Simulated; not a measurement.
# Ti(0001) / 1 layer Ag(111) / Ti(0001): conductance against the span of the transmission's k-mesh, part 2 of 2

Wanted: the least effort in the span of the transmission's k-mesh that serves for the transmission of Ti(0001) / 1 layer Ag(111) / Ti(0001).

unnamed code; plane-wave DFT, PBE, PAW files; ballistic transport by layer matching (Landauer), zero bias.

So far, junction conductance per cell (G₀): step 4 (rung 3) 0.144; step 5 (rung 4) 0.148. Also lead conductance per cell (G₀): step 4 0.640; step 5 0.650.

## 6. Rung 5

This rung of a ladder sets the span of the transmission's k-mesh to 100 Å.

Contents of input.yaml:

```yaml
crystal:
  lattice:
    - [2.95, 0.0, 0.0]
    - [-1.475, 2.5547749412, 0.0]
    - [1.475, -0.8515916471, 21.0072066128]
  atoms:
    - { symbol: Ti, position: [0.3147444744, 0.6852555256, 0.0557665768] }
    - { symbol: Ti, position: [0.6109000899, 0.3890999101, 0.1672997303] }
    - { symbol: Ti, position: [0.2403890387, 0.7596109613, 0.2788328838] }
    - { symbol: Ti, position: [0.5365446542, 0.4634553458, 0.3903660373] }
    - { symbol: Ag, position: [0.8333333333, 0.1666666667, 0.5] }
    - { symbol: Ti, position: [0.4634553458, 0.5365446542, 0.6096339627] }
    - { symbol: Ti, position: [0.7596109613, 0.2403890387, 0.7211671162] }
    - { symbol: Ti, position: [0.3890999101, 0.6109000899, 0.8327002697] }
    - { symbol: Ti, position: [0.6852555256, 0.3147444744, 0.9442334232] }
kpoints:
  mp_grid: { grid: [12, 12, 2] }
hamiltonian:
  xc: pbe
scf:
  occupations: { method: fermi_dirac, width: 0.1 }
output:
  transmission:
    leads: [[0, 2]]
    kmesh: [40, 40]
    e_range: [-0.27, 0.27]
    de: 0.036
```

Run with:

```bash
> dft run input.yaml --threads 4 --pin off --max-ram 8192MiB --backend cpu --events-out ev --progress --plain --runs-dir out
```

Numbers of over 12 decimals in the logs are rounded to 6 here.

Output:

```text
[...]
Crystal: 9 atoms, lattice volume = 158.323 Å³
Basis set: ecut = 420 eV, 3041 PW (Γ)
Bands: 69, of which v1, the nominal top of the filled ones, is band 58 counted from 1 (57 counted from 0)
Symmetry: 2 space group operations
k-points: 86 of 288 (time reversal used)
[...]
--- Transmission ---
  basis      : 61 plane waves across, 27 finite elements along
  points     : 421, standing for a mesh of 40 x 40
[...]
filled         : 41.7 meV under the level at which it is neutral
    channels       : 6.275000e-1 a spin
[...]
slowest decay  : 0.0159 /Å at (0.2500, 0.2000)
  junction   : crystal 0 to crystal 0, 0.70 to 17.02 Å
    transmission   : 1.451632e-1 a spin
[...]
resistance     : 5.0167e-3 Ω µm² beyond half of each lead's own
[key lines of the parts left out:]
SCF converged after 8 iterations
Free energy (F): -27587.765648 eV
Fermi energy:    13.589313 eV
```

Run time: 3.9 min. Hardware: 4 threads of Arm Neoverse V2, shared host; peak memory 0.93 GiB.

Numbers from this step:

| Item | Value |
| --- | --- |
| ballistic conductance of the lead | 6.58e14 S/m² |
| estimated errors of the lead's conductance | 0, 3.6, 4.9 % (band edges, k-mesh, distance from neutral) |
| lead conductance per cell | 0.6400 G₀ |
| conductance of the junction | 1.53e14 S/m² |
| junction conductance per cell | 0.1488 G₀ |
| estimated errors of the junction's conductance | 0.2, 0.1, 5, 47.6, 4.5 % (energy step, band edges, k-mesh, leads' steps, distance from neutral) |
| area resistance that the stack adds (contact term taken off, spin by spin) | 5.017 fΩ m² |

Per spin. Transmission, zone mean against energy, zero at the Fermi level:

| energy (eV) | transmission, zone mean |
| --- | --- |
| -0.270 | 0.136 |
| -0.234 | 0.150 |
| -0.198 | 0.160 |
| -0.162 | 0.169 |
| -0.126 | 0.167 |
| -0.090 | 0.159 |
| -0.054 | 0.159 |
| -0.018 | 0.154 |
| 0.018 | 0.145 |
| 0.054 | 0.140 |
| 0.090 | 0.134 |
| 0.126 | 0.135 |
| 0.162 | 0.134 |
| 0.198 | 0.127 |
| 0.234 | 0.139 |
| 0.270 | 0.169 |

The conductance of the junction is 1.5e14 S/m², 0.59 % over the 1.5e14 S/m² of the last finished run, within the error estimates, leads' steps apart, of 16 and 5 %. The estimate from the leads' steps, 48 %, is larger still.

## 7. Rung 6

This rung of a ladder sets the span of the transmission's k-mesh to 150 Å.

Changes to input.yaml since step 6:

```diff
@@ -24,3 +24,3 @@
     leads: [[0, 2]]
-    kmesh: [40, 40]
+    kmesh: [60, 60]
     e_range: [-0.27, 0.27]
```

Output:

```text
[...]
Crystal: 9 atoms, lattice volume = 158.323 Å³
Basis set: ecut = 420 eV, 3041 PW (Γ)
Bands: 69, of which v1, the nominal top of the filled ones, is band 58 counted from 1 (57 counted from 0)
Symmetry: 2 space group operations
k-points: 86 of 288 (time reversal used)
[...]
--- Transmission ---
  basis      : 61 plane waves across, 27 finite elements along
  points     : 931, standing for a mesh of 60 x 60
[...]
filled         : 41.6 meV under the level at which it is neutral
    channels       : 6.450000e-1 a spin
[...]
slowest decay  : 0.0159 /Å at (0.2500, 0.2000)
  junction   : crystal 0 to crystal 0, 0.70 to 17.02 Å
    transmission   : 1.457163e-1 a spin
[...]
resistance     : 5.0308e-3 Ω µm² beyond half of each lead's own
[key lines of the parts left out:]
SCF converged after 8 iterations
Free energy (F): -27587.765648 eV
Fermi energy:    13.589313 eV
```

The job ended after 7.9 min (4 threads; peak memory 0.93 GiB; 27 min of CPU time).

Numbers from this step:

```yaml
ballistic_conductance_of_the_lead: 6.59e14 S/m²
estimated_errors_of_the_lead_s_conductance: 0, 1.6, 5.1 % (band edges, k-mesh, distance from neutral)
lead_conductance_per_cell: 0.6406 G₀
junction_conductance_per_cell: 0.1485 G₀
estimated_errors_of_the_junction_s_conductance: 0.3, 0.5, 1.7, 47.7, 3.9 % (energy step, band edges, k-mesh, leads' steps, distance from neutral)
area_resistance_that_the_stack_adds_contact_term_taken_off_spin_by_spin: 5.031 fΩ m²
```

The conductance of the junction is 1.5e14 S/m², 0.19 % under the 1.5e14 S/m² of the last finished run, within the error estimates, leads' steps apart, of 5 and 3.9 %. The estimate from the leads' steps, 48 %, is larger still.

## 8. Cost and result by level

Times are for 4 threads of Arm Neoverse V2, shared host. The series side by side:

| no. | rung (Å) | conductance of the junction (S/m²) | area resistance that the stack adds (contact term taken off, spin by spin) (fΩ m²) | time | memory (GiB) |
| --- | --- | --- | --- | --- | --- |
| 1 | 35 | 1.48e14 | 5.216 | 48 s | 0.93 |
| 2 | 60 | 1.52e14 | 5.078 | 1.7 min | 0.93 |
| 3 | 100 | 1.53e14 | 5.017 | 3.9 min | 0.93 |
| 4 | 150 | 1.53e14 | 5.031 | 7.9 min | 0.93 |

The runs together. Table of transmission, zone mean by energy, zero at the Fermi level:

| energy (eV) | 35 | 60 | 100 | 150 |
| --- | --- | --- | --- | --- |
| -0.270 | 0.177 | 0.150 | 0.136 | 0.142 |
| -0.234 | 0.157 | 0.152 | 0.150 | 0.152 |
| -0.198 | 0.128 | 0.178 | 0.160 | 0.161 |
| -0.162 | 0.155 | 0.173 | 0.169 | 0.170 |
| -0.126 | 0.152 | 0.171 | 0.167 | 0.167 |
| -0.090 | 0.171 | 0.156 | 0.159 | 0.161 |
| -0.054 | 0.147 | 0.147 | 0.159 | 0.155 |
| -0.018 | 0.144 | 0.149 | 0.154 | 0.153 |
| 0.018 | 0.146 | 0.152 | 0.145 | 0.146 |
| 0.054 | 0.145 | 0.148 | 0.140 | 0.140 |
| 0.090 | 0.118 | 0.137 | 0.134 | 0.138 |
| 0.126 | 0.117 | 0.135 | 0.135 | 0.132 |
| 0.162 | 0.121 | 0.135 | 0.134 | 0.132 |
| 0.198 | 0.123 | 0.131 | 0.127 | 0.130 |
| 0.234 | 0.179 | 0.139 | 0.139 | 0.140 |
| 0.270 | 0.164 | 0.175 | 0.169 | 0.166 |

## 9. Results

| Quantity | Value |
| --- | --- |
| conductance, span of the transmission's k-mesh 35 | 0.1485×10¹⁵ S/m² |
| conductance, span of the transmission's k-mesh 60 | 0.1521×10¹⁵ S/m² |
| conductance, span of the transmission's k-mesh 100 | 0.153×10¹⁵ S/m² |
| conductance, span of the transmission's k-mesh 150 | 0.1527×10¹⁵ S/m² |

In words: Over the ladder the conductance spans 281 %. Distance from the last rung (150, 7.9 min): 10: 74 % in 1.9 min; 20: 1.8 % in 34 s; 35: 2.8 % in 48 s; 60: 0.39 % in 1.7 min; 100: 0.19 % in 3.9 min. From 60 on, every rung lies within 2 % of the last, at 21 % of its time. The area resistance, a difference of two terms and so more sensitive, spans 5.02 to 5.22 fΩ m² over the rungs at advised settings. The last rung is a reference, not a proven limit, and errors from the settings that all rungs share don't show in this ladder. Among the rungs at advised settings, a lead's potential steps by up to 58 meV from period to period, which the log calls too much, so longer leads could move the result. Among the rungs at advised settings, the program's error estimates for the conductances, leads' steps apart, run from 3.9 to 45 %. Among the rungs at advised settings, the program's estimate of the error from the leads' steps alone runs to 49 %. Ag(111) is stretched by 2.1 % in plane to fit Ti(0001).

[Logs are printed without paths, hosts, clocks, repeated set-up lines and the standing remarks that a program may print on its own settings, such as how far it seeks lower states.]

[Hosts, paths, dates, database ids (printed as entryN), source tags and the programs' standing remarks are cut or masked in the printed files.]
